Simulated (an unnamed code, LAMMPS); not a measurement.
# Liquid mixture of methyl acetate and ethanol at 300 K (83 atoms): cost and accuracy of settings, part 3 of 3

Aim: see how far forces, energy, pressure and gap of liquid mixture of methyl acetate and ethanol at 300 K (83 atoms) move when the settings change, and what each change costs. A setting counts as converged where the r.m.s. difference of forces stays under 1 % of the r.m.s. force.

unnamed code; Kohn-Sham DFT, PBE+D4, PAW (set soft_2), plane waves.

The cell: 19 C, 10 O and 54 H. The network of contacts between molecules at the start is that of the classical potential that made the cell. The density was typed from a rule of thumb and may lie off the real one at this temperature. The Brillouin zone is sampled at Γ only, in a cell whose shortest periodic width is 10 Å.

So far. Step 8 (Support functions high): Forces differ from the reference by 8.3 meV/Å r.m.s., 0.94 % of their size, within a tolerance of 1 %; the energy by -4.1 meV/atom and the pressure by -0.044 GPa. It took 31 min and 48 cycles; the reference's time can't be set against it, since the two runs asked for unlike analyses. Step 9 (Functional BLYP+D4): Forces differ from the reference by 126 meV/Å r.m.s., 14 % of their size; the pressure by +0.070 GPa and the gap by +0.017 eV.

### 10. With scf.convergence.dr2_threshold = 1e-05

Changed here: scf.convergence.dr2_threshold = 1e-05.

This step: Kohn-Sham DFT, PBE+D4, PAW (set soft_2), plane waves (unnamed code).

Input file input.yaml:

```yaml
crystal:
  lattice:
    - [9.68134, 0.0, 0.0]
    - [0.0, 9.68134, 0.0]
    - [0.0, 0.0, 9.68134]
  atoms:
    [... the 83 atom lines of step 3 ...]
kpoints:
  mp_grid: { grid: [1, 1, 1] }
hamiltonian:
  xc: pbe
  dispersion: d4
scf:
  occupations: { method: fermi_dirac, width: 0.05 }
  convergence: { dr2_threshold: 1.0e-05 }
output:
  forces: true
  stress: true
  populations: true
  dos:
    method: { smearing: { sigma: 0.08 } }
    de: 0.1
    projected: { site_lists: { C: [C], H: [H], O: [O] } }
  eigenvalues: true
```

The run is started by

```bash
$ dft run input.yaml --threads 4 --pin off --max-ram 8192MiB --backend cpu --events-out ev --progress --plain --runs-dir out
```

Numbers of over 12 decimals in the logs are rounded to 6 here.

What it wrote:

```text
Warning: scf.convergence.dr2_threshold = 1e-5 eV is looser than this run's default, which is 1e-7 eV or tighter. The error in the forces grows as the threshold's square root, so leave the key out unless less accurate forces are enough
Warning: output.stress: scf.convergence.dr2_threshold = 1e-5 eV is looser than the 8.3e-9 eV advised for a printed stress (1e-10 eV for each atom of the cell: 83). What an SCF threshold leaves in a stress goes as its square root, and in the free energy as the threshold itself, and one threshold admits the most on a small cell: [...]
[...]
Crystal: 83 atoms, lattice volume = 907.416 Å³
Basis set: ecut = 420 eV, 17773 PW (Γ), exchange–correlation on 144×144×144 points (8 copies of the dense FFT grid, shifted against one another)
Bands: 178, of which v1, the nominal top of the filled ones, is band 95 counted from 1 (94 counted from 0)
Symmetry: 1 space group operations
[...]
k-points: 1
[...]
SCF iter   1: F=—  HF=-11305.708926 eV  |F-HF|=—  |Δ(HF+E_count)|=         —  Δρ=4.60e-3  dr2=2.63e-1  ethr=1.77e-3  ⟨swp⟩=6.0  Hψ=839  notcnv=0  defer=29
[...]
SCF iter   7: F=-11305.653374 eV  HF=-11305.653375 eV  |F-HF|=5.86e-7  |Δ(HF+E_count)|=   7.47e-6  Δρ=2.39e-5  dr2=5.07e-6  ethr=5.26e-9  ⟨swp⟩=15.0  Hψ=1322  notcnv=0
SCF 1 converged in 7 iterations: F = -11305.653374 eV  dr2 = 5.07e-6
[...]
SCF converged after 7 iterations
Free energy (F): -11305.653374 eV
[...]
Internal energy: -11305.653374 eV  (E = F + TS)
E sigma→0 (E₀):  -11305.653374 eV
Fermi energy:    0.250831 eV
[...]
--- Forces (eV/Å), atoms counted from 1 ---
  atom   1  C      2.36006967    -0.02789599    -0.24712118
  atom   2  C     -0.13267132    -0.07383744     0.81934129
  atom   3  O     -0.18744480    -0.78901930    -0.08308162
  atom   4  O      0.32102098     1.52626741     1.02900135
  atom   5  C      0.19973002     1.05005770    -0.48428773
  atom   6  H      0.18446186    -0.25510577    -0.71538657
  atom   7  H     -1.57552219     0.93317595    -0.78595174
  atom   8  H     -0.91942206    -0.82048994    -0.12596595
  atom   9  H      1.52619977     0.09917318     1.22672626
  atom  10  H     -0.34920702     0.21039187     0.11576375
  atom  11  H     -1.37534384    -2.00483799    -0.89903503
  atom  12  C     -0.31137134    -1.48772277     2.30856846
  atom  13  C      1.26560532     1.40345233     1.10908896
  atom  14  O      0.57598000    -1.13716041    -1.52370843
[...]
atom  82  H     -0.34891736    -0.25052965     0.40690011
  atom  83  H      1.54952710     0.08355777    -0.65009104
  max |Σ_I F_I| component: 7.15e-4 eV/Å
--- Stress (GPa, compression-positive) ---
        1.610584      -0.351455       0.590572
       -0.351455       2.469026      -0.250028
        0.590571      -0.250031       3.193816
  P = ⅓ Tr σ = 2.4245 GPa (24.245 kbar)
--- Band table (eV) ---
[...]
--- Löwdin populations: 83 sites ---
  site symbol       q [e]
     0      C      4.4902
     1      C      3.4184
     2      O      6.4008
[...]
82      H      0.6305
  spilling = 0.014024 (of n_electrons = 190.000000)
```

Run time: 25 s. Hardware: 4 threads of Arm Neoverse N1, shared host; peak memory 0.86 GiB.

The program notes that the SCF threshold is loose for forces and the SCF threshold is loose for the stress.

Forces differ from the reference by 0.15 meV/Å r.m.s., 0.017 % of their size, well within a tolerance of 1 %.

### 11. The ladder side by side

Differences are against the plane-wave reference (Kohn-Sham DFT, PBE+D4, PAW (set soft_2), plane waves), whose r.m.s. force component is 0.880 eV/Å. Energies are set beside the reference only for runs with its functional, potentials and electron count. The program adds a Pulay correction for the finite basis to its stress, so pressure follows the cutoff otherwise than in a code without one. Times are for 4 threads of Arm Neoverse N1, shared host. The reference's time includes grids, which some other runs skip.

| run | Δ force, r.m.s. (meV/Å) | share of r.m.s. force (%) | Δ energy (meV/atom) | Δ pressure (GPa) | Δ gap (eV) | cycles | time | host memory (GiB) |
| --- | --- | --- | --- | --- | --- | --- | --- | --- |
| reference | - | - | - | - | - | 9 | 24 s | 0.87 |
| support functions low | 8.21 | 0.933 | -4.06 | -0.0425 | 2.0e-4 | 12 | 2.6 min | 1.6 |
| JTH PAW set (1380 eV) | 25.1 | 2.85 | - | 0.0141 | -0.017 | 12 | 2.3 min | 6.9 |
| cutoff 200 eV | 679 | 77.2 | 1346 | 1.47 | 0.139 | 11 | 11 s | 0.42 |
| dispersion D3(BJ)+ATM | 2.76 | 0.314 | - | -0.0232 | 0 | 9 | 20 s | 0.87 |
| support functions high | 8.27 | 0.940 | -4.11 | -0.0441 | 0 | 48 | 31 min | 7.5 |
| functional BLYP+D4 | 126 | 14.4 | - | 0.0698 | 0.0169 | 13 | 44 s | 0.88 |
| scf.convergence.dr2_threshold = 1e-05 | 0.148 | 0.0168 | 0 | -1.0e-4 | 4.0e-4 | 7 | 25 s | 0.86 |

### 12. What the reference run shows

With the settings judged, the reference run is read for its physics.

Neighbours are counted within 1.34 Å (H-C), 1.21 Å (H-O), 1.85 Å (C-C), 1.73 Å (C-O).

Length of the force by element and coordination:

| element | coordination | atoms | mean length of the force (eV/Å) | spread | least | most |
| --- | --- | --- | --- | --- | --- | --- |
| C | all | 19 | 1.81 | 0.583 | 0.773 | 2.76 |
| C | 3 | 1 | 0.833 | 0 | 0.833 | 0.833 |
| C | 4 | 18 | 1.87 | 0.550 | 0.773 | 2.76 |
| H | all | 54 | 1.09 | 0.678 | 0.102 | 2.96 |
| O | all | 10 | 1.58 | 0.990 | 0.321 | 3.15 |
| O | 1 | 1 | 0.815 | 0 | 0.815 | 0.815 |
| O | 2 | 9 | 1.67 | 1.01 | 0.321 | 3.15 |

Löwdin charges by element and coordination (they lack the spilled electrons, 0.032 e an atom on average):

| element | coordination | atoms | mean charge (e) | spread | least | most |
| --- | --- | --- | --- | --- | --- | --- |
| C | all | 19 | -0.223 | 0.276 | -0.490 | 0.581 |
| C | 3 | 1 | 0.581 | 0 | 0.581 | 0.581 |
| C | 4 | 18 | -0.268 | 0.206 | -0.490 | -0.0307 |
| H | all | 54 | 0.218 | 0.0727 | 0.157 | 0.407 |
| O | all | 10 | -0.487 | 0.0809 | -0.544 | -0.275 |
| O | 1 | 1 | -0.401 | 0 | -0.401 | -0.401 |
| O | 2 | 9 | -0.496 | 0.0797 | -0.544 | -0.275 |

Density of states as counts of states in windows of 1 eV (from the Fermi level), total and the larger projections:

| from (eV) | to (eV) | total | C p | H s | O p | C s |
| --- | --- | --- | --- | --- | --- | --- |
| -14 | -13 | 1.9 | 0.2 | 0.6 | 0.2 | 0.8 |
| -13 | -12 | 3.0 | 0.5 | 0.9 | 0.6 | 0.9 |
| -12 | -11 | 13.0 | 2.1 | 4.1 | 2.0 | 4.2 |
| -11 | -10 | 2.0 | 0.5 | 0.3 | 0.7 | 0.3 |
| -10 | -9 | 8.0 | 2.5 | 1.6 | 3.2 | 0.3 |
| -9 | -8 | 12.5 | 5.3 | 2.4 | 4.0 | 0.3 |
| -8 | -7 | 24.3 | 12.5 | 5.3 | 5.4 | 0.2 |
| -7 | -6 | 15.3 | 8.5 | 2.9 | 3.3 | 0.1 |
| -6 | -5 | 27.9 | 13.6 | 8.0 | 5.4 | 0.1 |
| -5 | -4 | 18.7 | 7.3 | 5.3 | 5.4 | 0.0 |
| -4 | -3 | 9.3 | 2.1 | 1.8 | 5.0 | 0.1 |
| -3 | -2 | 16.0 | 2.1 | 1.9 | 11.6 | 0.1 |
| -2 | -1 | 0.1 | 0.0 | 0.0 | 0.0 | 0.0 |
| -1 | 1 | 0.0 | 0.0 | 0.0 | 0.0 | 0.0 |
| 1 | 2 | 0.5 | 0.2 | 0.1 | 0.2 | 0.0 |
| 2 | 3 | 3.5 | 1.0 | 1.0 | 0.5 | 0.4 |
| 3 | 4 | 11.0 | 1.4 | 3.9 | 0.2 | 1.3 |
| 4 | 5 | 19.5 | 3.1 | 5.9 | 0.5 | 1.6 |

Between -25 and -14 eV lie 38 more states.

The levels nearest the highest filled one (over half full), pooled over k-points and spins:

| level less the highest filled one (eV) | occupation |
| --- | --- |
| -0.514 | 2 |
| -0.312 | 2 |
| -0.265 | 2 |
| -0.239 | 2 |
| -0.132 | 2 |
| 0 | 2 |
| 4.18 | 0 |
| 4.69 | 0 |
| 5.39 | 0 |
| 5.42 | 0 |
| 5.69 | 0 |
| 5.77 | 0 |

Valence density in the ac plane at fractional y = 0.049, with atoms of H and C and O within 0.2 Å of it. It is the smooth field of the valence electrons, not physical close to the nuclei.

Ten steps, logarithmic in the rise over the least value, from '_' (0.0 e/Å³) to '@' (5.9 e/Å³), each cell a mean:
```
..::::::..........::....________________..::::::::::..
..__________......::::..______________..::==++++++==::
..______....::::--====--::..______....::==**####**++--
..__..::--====++********==--....::::----++**####**++::
..__..==++******########**==::--++++======++**##**++--
..__::==####************++----**%%%%##++--==++****++--
____..--++++++++++==----::::==##@@@@%%++--::--======::
______..::::--------::......--**%%%%##++::......::....
__________..::::----::..____..--++****++::..__________
____________..::--==--..______..::--==--::::..________
____________..::--==--..__________..::--====--..______
______________..::::::..__________..::++****++::..____
__________________________________..::++****++::..____
__________________________________..::--====--::______
____________________________________..::----::....____
__________________________________..::--======--::..__
____________....::..______________..--++******++--..__
__________..::--==--..__________..--++**######**==::__
________..::==++++==::..________..--**####****++--..__
______..::==******++--..________..::==++++++==--::____
__....::--++######++--..__________..::::::::::..______
..::----==++**####**++::..____________________________
::--========++++****++--..____________________________
::--==--::::::--====--::______________________....__..
```
Columns run along a (9.7 Å), rows up along c (9.7 Å). Atoms in or near the plane, at fractional coordinates: H at (0.69, 0.22), C at (0.27, 0.13), C at (0.84, 0.84), O at (0.63, 0.72), H at (0.68, 0.64), H at (0.16, 0.77), H at (0.45, 0.80).

Electrostatic potential energy in the ac plane at fractional y = 0.049, with atoms of H and C and O within 0.2 Å of it. With pseudopotentials it is smooth inside the atoms' cores, unlike the true potential.

Values in eV, 13 rows by 16 columns, each cell a mean:
```
  2   2   3   3   3   3   3   4   4   4   4   4   2   0   0   2
  3   3   3   1  -1  -2  -2   0   3   4   3   2 -11 -35 -20   0
  3   1 -16 -16 -30 -23 -22 -27   0  -2  -7  -1  -8 -27 -20  -1
  3   2 -11  -9 -16  -4   0   0   2 -27 -38  -7   1   1 -10  -1
  4   3   3   3   2   2   3   4   4  -4 -22 -18   2   4   3   3
  4   4   4   4   3  -2   1   4   4   4   1   0   1   4   4   4
  4   4   4   4   4   3   3   4   4   4   4  -1 -12   2   4   4
  4   4   4   4   4   4   4   4   4   4   3   1   0   3   4   4
  4   4   4   4   4   4   4   4   4   3   2  -1  -8  -3   2   3
  4   4   4   3   0  -1   3   4   4   3  -4 -20 -38 -23  -1   3
  3   3   2  -8 -24  -9   3   4   4   3  -5 -14 -11  -4   3   4
  3   1   0 -17 -38 -21  -1   3   4   3   3   3   3   3   4   4
  1  -4   1   0  -3 -12  -5   3   4   4   4   4   4   4   4   3
```
Columns run along a (9.7 Å; values clipped at the 3rd and 97th percentile), rows up along c (9.7 Å). Atoms in or near the plane, at fractional coordinates: H at (0.69, 0.22), C at (0.27, 0.13), C at (0.84, 0.84), O at (0.63, 0.72), H at (0.68, 0.64), H at (0.16, 0.77), H at (0.45, 0.80).

Mean Löwdin charges: C -0.22, H +0.22, O -0.49 e (they miss 1.4 % of the electrons, so they add up to more than the cell's charge).

### 13. Distances and neighbours

Bonds and neighbours are counted at the geometry of the runs.

Density 0.81 g/cm³, 10.93 Å³ an atom.

Pair distribution functions g(r), in bins of 0.2 Å:

| r (Å) | total | H-H | H-C | H-O | C-C | C-O | O-O |
| --- | --- | --- | --- | --- | --- | --- | --- |
| 0.90 | 0.45 | 0.00 | 0.00 | 2.89 | 0.00 | 0.00 | 0.00 |
| 1.10 | 4.45 | 0.00 | 13.60 | 2.54 | 0.00 | 0.00 | 0.00 |
| 1.30 | 0.29 | 0.00 | 0.00 | 0.00 | 0.00 | 5.28 | 0.00 |
| 1.50 | 0.72 | 0.00 | 0.00 | 0.00 | 7.86 | 5.50 | 0.00 |
| 1.70 | 1.00 | 1.92 | 0.11 | 0.95 | 0.00 | 0.00 | 0.00 |
| 1.90 | 0.98 | 1.37 | 0.69 | 1.23 | 0.00 | 0.00 | 0.00 |
| 2.10 | 1.25 | 0.33 | 2.49 | 2.35 | 0.00 | 0.00 | 0.00 |
| 2.30 | 0.85 | 0.78 | 1.04 | 0.37 | 0.39 | 2.13 | 1.33 |
| 2.50 | 1.04 | 1.36 | 0.39 | 1.58 | 0.00 | 1.59 | 1.09 |
| 2.70 | 0.84 | 1.35 | 0.14 | 1.07 | 0.00 | 0.00 | 3.96 |
| 2.90 | 0.63 | 0.88 | 0.38 | 0.70 | 0.00 | 0.44 | 0.88 |
| 3.10 | 0.74 | 0.95 | 0.51 | 1.04 | 0.00 | 0.20 | 0.79 |
| 3.30 | 0.77 | 0.64 | 0.84 | 1.17 | 0.00 | 1.04 | 0.69 |
| 3.50 | 0.89 | 0.87 | 0.80 | 1.03 | 0.33 | 1.87 | 0.00 |
| 3.70 | 0.90 | 0.94 | 0.90 | 0.73 | 1.03 | 1.11 | 0.00 |
| 3.90 | 0.86 | 0.87 | 1.13 | 0.61 | 0.65 | 0.51 | 0.00 |
| 4.10 | 0.95 | 0.94 | 1.10 | 0.80 | 1.20 | 0.68 | 0.00 |
| 4.30 | 1.04 | 1.13 | 0.95 | 0.83 | 1.41 | 0.93 | 1.17 |
| 4.50 | 1.07 | 1.05 | 0.98 | 1.32 | 1.28 | 0.66 | 1.78 |
| 4.70 | 1.09 | 1.17 | 1.20 | 0.78 | 1.00 | 0.94 | 0.65 |

Bonds by pair of elements; cutoffs follow the first minimum of g(r), held within bounds set by covalent radii, and pairs that aren't listed don't count as bonded:

| pair A-B | cutoff (Å) | bonds | mean length (Å) | spread (Å) | shortest (Å) | B about A | A about B |
| --- | --- | --- | --- | --- | --- | --- | --- |
| H-C | 1.34 | 46 | 1.09 | 0.03 | 1.03 | 0.852 | 2.42 |
| H-O | 1.21 | 8 | 0.984 | 0.032 | 0.921 | 0.148 | 0.8 |
| C-C | 1.85 | 9 | 1.51 | 0.04 | 1.45 | 0.947 | 0.947 |
| C-O | 1.73 | 11 | 1.40 | 0.059 | 1.23 | 0.579 | 1.1 |

How many atoms have how many bonded neighbours:

| element | mean | 1 | 2 | 3 | 4 |
| --- | --- | --- | --- | --- | --- |
| C | 3.95 | 0 | 0 | 1 | 18 |
| H | 1 | 54 | 0 | 0 | 0 |
| O | 1.9 | 1 | 9 | 0 | 0 |

With the cutoffs above, 95 % of C atoms have 4, all H atoms have 1 and 90 % of O atoms have 2 bonded neighbours.

Local excerpt of 10 atoms (numbers count through the whole input) about O23, which bears the longest force; x, y, z are measured from there.

| atom | x | y | z | distance (Å) | bonds | Löwdin charge (e) | Fx | Fy | Fz (eV/Å) |
| --- | --- | --- | --- | --- | --- | --- | --- | --- | --- |
| O23 | 0.00 | 0.00 | 0.00 | 0.00 | 2 | -0.54 | -0.04 | 1.04 | -2.98 |
| H29 | 0.19 | -0.20 | 0.88 | 0.92 | 1 | 0.41 | 1.11 | -0.34 | 2.73 |
| C22 | -1.38 | -0.34 | -0.10 | 1.43 | 4 | -0.03 | 0.55 | 0.20 | 0.50 |
| H28 | -1.84 | 0.19 | 0.73 | 1.99 | 1 | 0.17 | -1.05 | 0.52 | 0.16 |
| H27 | -1.76 | 0.02 | -1.07 | 2.06 | 1 | 0.19 | -0.01 | -0.08 | 0.07 |
| C21 | -1.45 | -1.81 | 0.12 | 2.32 | 4 | -0.44 | -0.98 | -0.91 | 0.86 |
| H24 | -0.74 | -2.21 | -0.63 | 2.41 | 1 | 0.19 | -0.20 | -0.60 | 0.70 |
| H70 | 0.53 | 2.50 | 0.40 | 2.59 | 1 | 0.20 | -0.07 | -0.01 | 0.11 |
| H25 | -1.27 | -2.05 | 1.24 | 2.71 | 1 | 0.16 | 0.51 | 0.18 | -1.61 |
| H10 | 2.77 | -0.16 | 0.12 | 2.78 | 1 | 0.21 | -0.35 | 0.21 | 0.12 |

The column of bonds counts only the pairs H-C within 1.34 Å, H-O within 1.21 Å, C-C within 1.85 Å, C-O within 1.73 Å; other neighbours, such as metal atoms beside each other in a compound, aren't counted, and periodic images can show an atom twice.

### 14. Outcome

```
free energy per atom                             : -136.2127 eV/atom
pressure                                         : 2.425 GPa
r.m.s. force component                           : 0.8797 eV/Å
gap (highest filled to lowest empty level) : 4.184 eV
wall time of the 8 DFT runs                      : 38 min
```

**Reading.** No finished run tests a higher cutoff or a denser k-mesh on its own, so convergence there is open. Of the numerical variants, scf.convergence.dr2_threshold = 1e-05 (0.017 %), support functions low (0.93 %) and support functions high (0.94 %) stay within 1 % of the reference; cutoff 200 eV (77 %) lies over 1 %. Among the changes of functional, dispersion, potentials or spin set against this reference, functional BLYP+D4 moves the forces most, by 126 meV/Å r.m.s. (14 %). At 83 atoms the fastest of the runs at a preset level, support functions low, takes roughly 6.4 times the time of plane waves (whose run also made extra analyses, so the like-for-like ratio is larger), in 12 SCF cycles against 9. Differences between support functions and plane waves include what basis error the plane-wave run still has.

The highest filled and lowest empty levels differ by 4.18 eV (at Γ alone); a semilocal functional tends to put such gaps too low. In a disordered cell it changes from sample to sample and from frame to frame. With the cutoffs above, 95 % of C atoms have 4, all H atoms have 1 and 90 % of O atoms have 2 bonded neighbours.

Caveats: The force components of 0.88 eV/Å r.m.s. come partly from thermal motion and partly from the difference between the classical potential and DFT, above all in bond lengths inside molecules. The pressure of 2.4 GPa is that of one thermal frame, in which the classical model's bond lengths enter as well as the volume, without the kinetic term and with the strain of bonds inside molecules.

[Logs are printed without paths, hosts, clocks, repeated set-up lines and the standing remarks that a program may print on its own settings, such as how far it seeks lower states.]

[Hosts, paths, dates, database ids (printed as entryN), source tags and the programs' standing remarks are cut or masked in the printed files.]
